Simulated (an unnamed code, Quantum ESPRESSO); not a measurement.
# ZnPt in the L10 ordering: electron–phonon coupling with Quantum ESPRESSO, part 4 of 6

Each step names its level of theory.

So far, highest frequency, solved or plainly interpolated (cm⁻¹): step 4 (second program, linear response: cold smearing of 0.2 eV) 225. The relaxed cell has a = 2.830, c = 3.487 Å (conventional setting).

The structure was built from a prototype and need not be the compound's stable phase.

## (6) Second program, linear response: cold smearing of 0.2 eV (run 2)

Level of this step: DFT PBEsol, scalar-relativistic, plane waves, GBRV ultrasoft pseudopotentials (Quantum ESPRESSO).

ph.x gives each mode's frequency and linewidth; λ of a mode follows from Gaussian double-delta sums over the k mesh, here at four widths.

Contents of ph.in:

```
phonons and couplings
 &inputph
    prefix='x',
    outdir='./tmp',
    tr2_ph=1.0d-15,
    fildyn='x.dyn',
    fildvscf='dvscf',
    ldisp=.true.,
    nq1=2,
    nq2=2,
    nq3=2,
    electron_phonon='simple',
    el_ph_ngauss=0,
    el_ph_sigma=0.00734986,
    el_ph_nsigma=4,
    alpha_mix(1)=0.5,
    amass(1)=195.084,
    amass(2)=65.38,
 /
```

Run with:

```
OMP_NUM_THREADS=1 mpirun -n 4 ph.x -nk 4 -in ph.in > ph.x.log
```

The program printed:

```text
[banner, memory and clock lines left out]
Program PHONON v.7.5

     ./tmp/x.save/

     IMPORTANT: XC functional enforced from input :
     Exchange-correlation= PBESOL
                           (   1   4  10   8   0   0   0)
     Any further DFT definition will be discarded
     Please, verify this is what you really want

     G-vector sticks info

     negative rho (up, down):  1.689E-01 0.000E+00
     Reading collected, re-writing distributed wavefunctions in ./tmp/

     Dynamical matrices for ( 2, 2, 2)  uniform grid of q-points
     (   6 q-points):
       N         xq(1)         xq(2)         xq(3)
       1   0.000000000   0.000000000   0.000000000
       2   0.000000000   0.000000000  -0.405794176
       3   0.000000000  -0.500000000   0.000000000
       4   0.000000000  -0.500000000  -0.405794176
       5  -0.500000000  -0.500000000   0.000000000
       6  -0.500000000  -0.500000000  -0.405794176

     Number and degeneracy of irreps per q-point
       N         xq(1)         xq(2)         xq(3)   N irreps
       1   0.000000000   0.000000000   0.000000000       4
        1   1   2   2
       2   0.000000000   0.000000000  -0.405794176       4
        1   2   1   2
       3   0.000000000  -0.500000000   0.000000000       6
     No degeneracy
       4   0.000000000  -0.500000000  -0.405794176       6
     No degeneracy
       5  -0.500000000  -0.500000000   0.000000000       4
        1   1   2   2
       6  -0.500000000  -0.500000000  -0.405794176       4
        1   2   1   2

     Saving dvscf to file. Distribute only q points, not irreducible representations.

     Calculation of q =    0.0000000   0.0000000   0.0000000

     phonons and couplings

     bravais-lattice index     =            6
     lattice parameter (alat)  =       5.3476  a.u.
     unit-cell volume          =     188.4216 (a.u.)^3
     number of atoms/cell      =            2
     number of atomic types    =            2
     kinetic-energy cut-off    =      30.0000  Ry
     charge density cut-off    =     240.0000  Ry
     convergence threshold     =      1.0E-15
     beta                      =       0.5000
     number of iterations used =            4
     Exchange-correlation= PBESOL
                           (   1   4  10   8   0   0   0)

     celldm(1)=    5.34756  celldm(2)=    0.00000  celldm(3)=    1.23215
     celldm(4)=    0.00000  celldm(5)=    0.00000  celldm(6)=    0.00000

     crystal axes: (cart. coord. in units of alat)
               a(1) = (  1.0000  0.0000  0.0000 )
               a(2) = (  0.0000  1.0000  0.0000 )
               a(3) = (  0.0000  0.0000  1.2322 )

     reciprocal axes: (cart. coord. in units 2 pi/alat)
               b(1) = (  1.0000  0.0000  0.0000 )
               b(2) = (  0.0000  1.0000  0.0000 )
               b(3) = (  0.0000  0.0000  0.8116 )

     Atoms inside the unit cell:

     Cartesian axes

     site n.  atom      mass           positions (alat units)
        1  Pt    195.0840   tau(    1) = (    0.00000    0.00000    0.00000  )
        2  Zn     65.3800   tau(    2) = (    0.50000    0.50000    0.61608  )

     Computing dynamical matrix for
                    q = (   0.0000000   0.0000000   0.0000000 )

     17 Sym.Ops. (with q -> -q+G )

     G cutoff =  173.8451  (  11833 G-vectors)     FFT grid: ( 27, 27, 36)
     G cutoff =   86.9226  (   4171 G-vectors)  smooth grid: ( 20, 20, 24)

     number of k points=    60  Marzari-Vanderbilt smearing, width (Ry)=  0.0147

     PseudoPot. # 1 for Pt read from file:
     ./pseudo/Pt.upf
     Pseudo is Ultrasoft + core correction, Zval = 16.0
     Using radial grid of  985 points,  6 beta functions with:
                l(1) =   0
                l(2) =   0
                l(3) =   1
                l(4) =   1
                l(5) =   2
                l(6) =   2
     Q(r) pseudized with  8 coefficients,  rinner =    1.300   1.300   1.300
                                                       1.300   1.300

     PseudoPot. # 2 for Zn read from file:
     ./pseudo/Zn.upf
     Pseudo is Ultrasoft, Zval = 20.0
     Using radial grid of  943 points,  6 beta functions with:
                l(1) =   0
                l(2) =   0
                l(3) =   1
                l(4) =   1
                l(5) =   2
                l(6) =   2
     Q(r) pseudized with  8 coefficients,  rinner =    1.100   1.100   1.100
                                                       1.100   1.100

     Mode symmetry, D_4h(4/mmm) point group:

     Atomic displacements:
     There are    4 irreducible representations

     Representation     1      1 modes -  To be done

     Representation     2      1 modes -  To be done

     Representation     3      2 modes -  To be done

     Representation     4      2 modes -  To be done

     Alpha used in Ewald sum =   2.2000

     negative rho (up, down):  1.689E-01 0.000E+00

     Representation #   1 mode #   1

     Self-consistent Calculation

     Pert. #  1: Fermi energy shift (Ry) =     0.0000E+00     0.0000E+00

      thresh= 1.000E-02 alpha_mix =  0.500 |ddv_scf|^2 =  2.356E-04

     Pert. #  1: Fermi energy shift (Ry) =     0.0000E+00     0.0000E+00

      thresh= 1.535E-03 alpha_mix =  0.500 |ddv_scf|^2 =  1.253E-05

     Pert. #  1: Fermi energy shift (Ry) =     0.0000E+00     0.0000E+00

      thresh= 3.539E-04 alpha_mix =  0.500 |ddv_scf|^2 =  1.897E-07

     Pert. #  1: Fermi energy shift (Ry) =     0.0000E+00     0.0000E+00

      thresh= 4.355E-05 alpha_mix =  0.500 |ddv_scf|^2 =  3.861E-09

     Pert. #  1: Fermi energy shift (Ry) =     0.0000E+00     0.0000E+00

      thresh= 6.214E-06 alpha_mix =  0.500 |ddv_scf|^2 =  3.380E-11

     Pert. #  1: Fermi energy shift (Ry) =     0.0000E+00     0.0000E+00

      thresh= 5.813E-07 alpha_mix =  0.500 |ddv_scf|^2 =  2.612E-12

     Pert. #  1: Fermi energy shift (Ry) =     0.0000E+00     0.0000E+00

      thresh= 1.616E-07 alpha_mix =  0.500 |ddv_scf|^2 =  3.679E-14

     Pert. #  1: Fermi energy shift (Ry) =     0.0000E+00     0.0000E+00

      thresh= 1.918E-08 alpha_mix =  0.500 |ddv_scf|^2 =  5.120E-17

     End of self-consistent calculation

     Convergence has been achieved

     Representation #   2 mode #   2

     Self-consistent Calculation

     Pert. #  1: Fermi energy shift (Ry) =     0.0000E+00     0.0000E+00

      thresh= 1.000E-02 alpha_mix =  0.500 |ddv_scf|^2 =  5.735E-04

     Pert. #  1: Fermi energy shift (Ry) =     0.0000E+00     0.0000E+00

      thresh= 2.395E-03 alpha_mix =  0.500 |ddv_scf|^2 =  3.199E-05

     Pert. #  1: Fermi energy shift (Ry) =     0.0000E+00     0.0000E+00

      thresh= 5.656E-04 alpha_mix =  0.500 |ddv_scf|^2 =  4.483E-06

[...]
PseudoPot. # 2 for Zn read from file:
     ./pseudo/Zn.upf
     Pseudo is Ultrasoft, Zval = 20.0
     Using radial grid of  943 points,  6 beta functions with:
[...]
Q(r) pseudized with  8 coefficients,  rinner =    1.100   1.100   1.100
                                                       1.100   1.100

     atomic species   valence    mass     pseudopotential
     Pt               16.00   195.08400     Pt( 1.00)
     Zn               20.00    65.38000     Zn( 1.00)

     16 Sym. Ops., with inversion, found

   Cartesian axes

     site n.     atom                  positions (alat units)
         1        Pt     tau(   1) = (   0.0000000   0.0000000   0.0000000  )
         2        Zn     tau(   2) = (   0.5000000   0.5000000   0.6160759  )

     number of k points=   120  Marzari-Vanderbilt smearing, width (Ry)=  0.0147

     Number of k-points >= 100: set verbosity='high' to print them.

     Dense  grid:    11833 G-vectors     FFT dimensions: (  27,  27,  36)

     Smooth grid:     4171 G-vectors     FFT dimensions: (  20,  20,  24)

     The potential is recalculated from file :
     ./tmp/_ph0/x.q_6/x.save/charge-density

     negative rho (up, down):  1.689E-01 0.000E+00
     Starting wfcs are   25 atomic +    3 random wfcs

     Band Structure Calculation
     Davidson diagonalization with overlap

     ethr =  2.78E-11,  avg # of iterations = 15.4

     End of band structure calculation

     Number of k-points >= 100: set verbosity='high' to print the bands.

     the Fermi energy is    19.4764 ev

     Writing config to output data dir ./tmp/_ph0/x.q_6/x.save/ :
     XML data file

     phonons and couplings

     bravais-lattice index     =            6
     lattice parameter (alat)  =       5.3476  a.u.
     unit-cell volume          =     188.4216 (a.u.)^3
     number of atoms/cell      =            2
     number of atomic types    =            2
     kinetic-energy cut-off    =      30.0000  Ry
     charge density cut-off    =     240.0000  Ry
     convergence threshold     =      1.0E-15
     beta                      =       0.5000
     number of iterations used =            4
     Exchange-correlation= PBESOL
                           (   1   4  10   8   0   0   0)

     celldm(1)=    5.34756  celldm(2)=    0.00000  celldm(3)=    1.23215
     celldm(4)=    0.00000  celldm(5)=    0.00000  celldm(6)=    0.00000

     crystal axes: (cart. coord. in units of alat)
               a(1) = (  1.0000  0.0000  0.0000 )
               a(2) = (  0.0000  1.0000  0.0000 )
               a(3) = (  0.0000  0.0000  1.2322 )

     reciprocal axes: (cart. coord. in units 2 pi/alat)
               b(1) = (  1.0000  0.0000  0.0000 )
               b(2) = (  0.0000  1.0000  0.0000 )
               b(3) = (  0.0000  0.0000  0.8116 )

     Atoms inside the unit cell:

     Cartesian axes

     site n.  atom      mass           positions (alat units)
        1  Pt    195.0840   tau(    1) = (    0.00000    0.00000    0.00000  )
        2  Zn     65.3800   tau(    2) = (    0.50000    0.50000    0.61608  )

     Computing dynamical matrix for
                    q = (  -0.5000000  -0.5000000  -0.4057942 )

     17 Sym.Ops. (with q -> -q+G )

     G cutoff =  173.8451  (  11833 G-vectors)     FFT grid: ( 27, 27, 36)
     G cutoff =   86.9226  (   4171 G-vectors)  smooth grid: ( 20, 20, 24)

     number of k points=   120  Marzari-Vanderbilt smearing, width (Ry)=  0.0147

     PseudoPot. # 1 for Pt read from file:
     ./pseudo/Pt.upf
     Pseudo is Ultrasoft + core correction, Zval = 16.0
     Using radial grid of  985 points,  6 beta functions with:
[...]
l(5) =   2
                l(6) =   2
     Q(r) pseudized with  8 coefficients,  rinner =    1.300   1.300   1.300
                                                       1.300   1.300

     PseudoPot. # 2 for Zn read from file:
     ./pseudo/Zn.upf
     Pseudo is Ultrasoft, Zval = 20.0
     Using radial grid of  943 points,  6 beta functions with:
                l(1) =   0
                l(2) =   0
                l(3) =   1
                l(4) =   1
                l(5) =   2
                l(6) =   2
     Q(r) pseudized with  8 coefficients,  rinner =    1.100   1.100   1.100
                                                       1.100   1.100

     Mode symmetry, D_4h(4/mmm) point group:

     Atomic displacements:
     There are    4 irreducible representations

     Representation     1      1 modes -  To be done

     Representation     2      2 modes -  To be done

     Representation     3      1 modes -  To be done

     Representation     4      2 modes -  To be done

     Alpha used in Ewald sum =   2.2000

     negative rho (up, down):  1.689E-01 0.000E+00

     Representation #   1 mode #   1

     Self-consistent Calculation

[...]
End of self-consistent calculation

     Convergence has been achieved

     Representation #   2 modes #   2   3

     Self-consistent Calculation

[...]
End of self-consistent calculation

     Convergence has been achieved

     Representation #   3 mode #   4

     Self-consistent Calculation

[...]
thresh= 7.867E-09 alpha_mix =  0.500 |ddv_scf|^2 =  9.684E-17

     End of self-consistent calculation

     Convergence has been achieved

     Representation #   4 modes #   5   6

     Self-consistent Calculation

      thresh= 1.000E-02 alpha_mix =  0.500 |ddv_scf|^2 =  8.090E-05

      thresh= 8.995E-04 alpha_mix =  0.500 |ddv_scf|^2 =  4.768E-06

      thresh= 2.184E-04 alpha_mix =  0.500 |ddv_scf|^2 =  3.770E-08

      thresh= 1.942E-05 alpha_mix =  0.500 |ddv_scf|^2 =  6.544E-11

      thresh= 8.089E-07 alpha_mix =  0.500 |ddv_scf|^2 =  9.762E-12

      thresh= 3.124E-07 alpha_mix =  0.500 |ddv_scf|^2 =  6.338E-14

      thresh= 2.518E-08 alpha_mix =  0.500 |ddv_scf|^2 =  8.485E-16

     End of self-consistent calculation

     Convergence has been achieved

     Number of q in the star =    1
     List of q in the star:
          1  -0.500000000  -0.500000000  -0.405794176

     Diagonalizing the dynamical matrix

     q = (   -0.500000000  -0.500000000  -0.405794176 )

 **************************************************************************
     freq (    1) =       2.842669 [THz] =      94.821234 [cm-1]
     freq (    2) =       4.591442 [THz] =     153.154012 [cm-1]
     freq (    3) =       4.591442 [THz] =     153.154012 [cm-1]
     freq (    4) =       5.580612 [THz] =     186.149184 [cm-1]
     freq (    5) =       5.580612 [THz] =     186.149184 [cm-1]
     freq (    6) =       5.678772 [THz] =     189.423433 [cm-1]
 **************************************************************************

     Mode symmetry, D_4h(4/mmm) point group:

     freq (   1-   1) =         94.8  [cm-1]   --> A_2u X_4' M_4'
     freq (   2-   3) =        153.2  [cm-1]   --> E_u  X_5' M_5'
     freq (   4-   5) =        186.1  [cm-1]   --> E_g  X_5  M_5
     freq (   6-   6) =        189.4  [cm-1]   --> B_2g X_3  M_3

     Gaussian Broadening:   0.007 Ry, ngauss=   0
     DOS =  4.215588 states/spin/Ry/Unit Cell at Ef= 19.476216 eV
     double delta at Ef =  0.000000
[...]
Gaussian Broadening:   0.015 Ry, ngauss=   0
     DOS =  3.422696 states/spin/Ry/Unit Cell at Ef= 19.453436 eV
     double delta at Ef =  0.009019
[...]
Gaussian Broadening:   0.022 Ry, ngauss=   0
     DOS =  2.946166 states/spin/Ry/Unit Cell at Ef= 19.435706 eV
     double delta at Ef =  0.992328
[...]
lambda(    5)=  0.0034   gamma=    0.29 GHz
     lambda(    6)=  0.0003   gamma=    0.03 GHz

     Gaussian Broadening:   0.029 Ry, ngauss=   0
     DOS =  2.743579 states/spin/Ry/Unit Cell at Ef= 19.424226 eV
     double delta at Ef =  3.936656
     lambda(    1)=  0.0001   gamma=    0.00 GHz
     lambda(    2)=  0.0029   gamma=    0.16 GHz
     lambda(    3)=  0.0029   gamma=    0.16 GHz
     lambda(    4)=  0.0137   gamma=    1.12 GHz
     lambda(    5)=  0.0137   gamma=    1.12 GHz
     lambda(    6)=  0.0013   gamma=    0.11 GHz
```

This step gave:

| Item | Value |
| --- | --- |
| highest frequency, solved or plainly interpolated | 223.9 cm⁻¹ |
| omega log against width | 20.32, 19.35, 17.71, 15.4 meV, at widths 0.1 to 0.4 eV |

As ph.x prints them, no sum rule imposed; at the zone centre the sum is no linewidth. Double-delta sums:

```csv
q1,q2,q3,star,mode,omega (meV),"lambda_q, sigma 0.1 eV","lambda_q, sigma 0.2 eV","lambda_q, sigma 0.3 eV","lambda_q, sigma 0.4 eV",half width at sigma 0.2 (meV)
0,0,0,1,1,-1.48,0,0,0,0,0
0,0,0,1,2,-1.48,0,0,0,0,0
0,0,0,1,3,-1.462,0,0,0,0,0
0,0,0,1,4,19.41,0,0,0,0,0
0,0,0,1,5,19.41,0,0,0,0,0
0,0,0,1,6,25.63,0,0,0,3.00e-4,0
0,0,-0.5,1,1,9.293,0,0,1.00e-4,5.00e-4,0
0,0,-0.5,1,2,9.293,0,0,1.00e-4,5.00e-4,0
0,0,-0.5,1,3,13.98,0,0,0,0,0
0,0,-0.5,1,4,17.75,0,0,0,0,0
0,0,-0.5,1,5,17.75,0,0,0,0,0
0,0,-0.5,1,6,27.76,0.0122,0.0685,0.0687,0.0555,0.04173
0,-0.5,0,2,1,10.02,0,0,1.00e-4,4.00e-4,0
0,-0.5,0,2,2,11.62,0,0.0061,0.0183,0.0229,6.62e-4
0,-0.5,0,2,3,17.38,0,0,3.00e-4,0.0013,0
0,-0.5,0,2,4,19.32,0.6578,0.2505,0.1442,0.0948,0.0739
0,-0.5,0,2,5,22.72,0,0,1.00e-4,5.00e-4,0
0,-0.5,0,2,6,25.52,0.7345,0.3182,0.2011,0.1397,0.1637
0,-0.5,-0.5,2,1,6.16,0,0.018,0.0586,0.1086,5.38e-4
0,-0.5,-0.5,2,2,11.07,0,0,2.00e-4,0.0043,0
0,-0.5,-0.5,2,3,11.57,0,0,0.003,0.0197,0
0,-0.5,-0.5,2,4,16.53,0,0,0,8.00e-4,0
0,-0.5,-0.5,2,5,26.3,0,3.00e-4,8.00e-4,0.0013,1.24e-4
0,-0.5,-0.5,2,6,27.58,0,0,1.00e-4,5.00e-4,0
-0.5,-0.5,0,1,1,12.89,9.00e-4,0.0048,0.0039,0.0029,6.20e-4
-0.5,-0.5,0,1,2,14.03,0.3851,0.2558,0.1657,0.1146,0.03979
-0.5,-0.5,0,1,3,14.03,0.3851,0.2558,0.1657,0.1146,0.03979
-0.5,-0.5,0,1,4,20.82,0.0094,0.0485,0.0398,0.0284,0.01663
-0.5,-0.5,0,1,5,26.13,0.0255,0.0171,0.0111,0.0074,0.009223
-0.5,-0.5,0,1,6,26.13,0.0255,0.0171,0.0111,0.0074,0.009223
-0.5,-0.5,-0.5,1,1,11.76,0,0,0,1.00e-4,0
-0.5,-0.5,-0.5,1,2,18.99,0,0,6.00e-4,0.0029,0
-0.5,-0.5,-0.5,1,3,18.99,0,0,6.00e-4,0.0029,0
-0.5,-0.5,-0.5,1,4,23.08,0,0,0.0034,0.0137,0
-0.5,-0.5,-0.5,1,5,23.08,0,0,0.0034,0.0137,0
-0.5,-0.5,-0.5,1,6,23.49,0,0,3.00e-4,0.0013,0
```

Mean over the q mesh without its centre; few wavevectors enter, so none of the widths can be taken as converged. The coupling constant λ, lambda by Gaussian width:

| Gaussian width (eV) | coupling constant λ, lambda |
| --- | --- |
| 0.100 | 0.518 |
| 0.200 | 0.265 |
| 0.300 | 0.190 |
| 0.400 | 0.165 |

λ runs from 0.518 at 0.1 eV to 0.165 at 0.4 eV.

[end of part 4 of 6]

[Logs are printed without paths, hosts, clocks, repeated set-up lines and the standing remarks that a program may print on its own settings, such as how far it seeks lower states.]

[Hosts, paths, dates, database ids (printed as entryN), source tags and the programs' standing remarks are cut or masked in the printed files.]
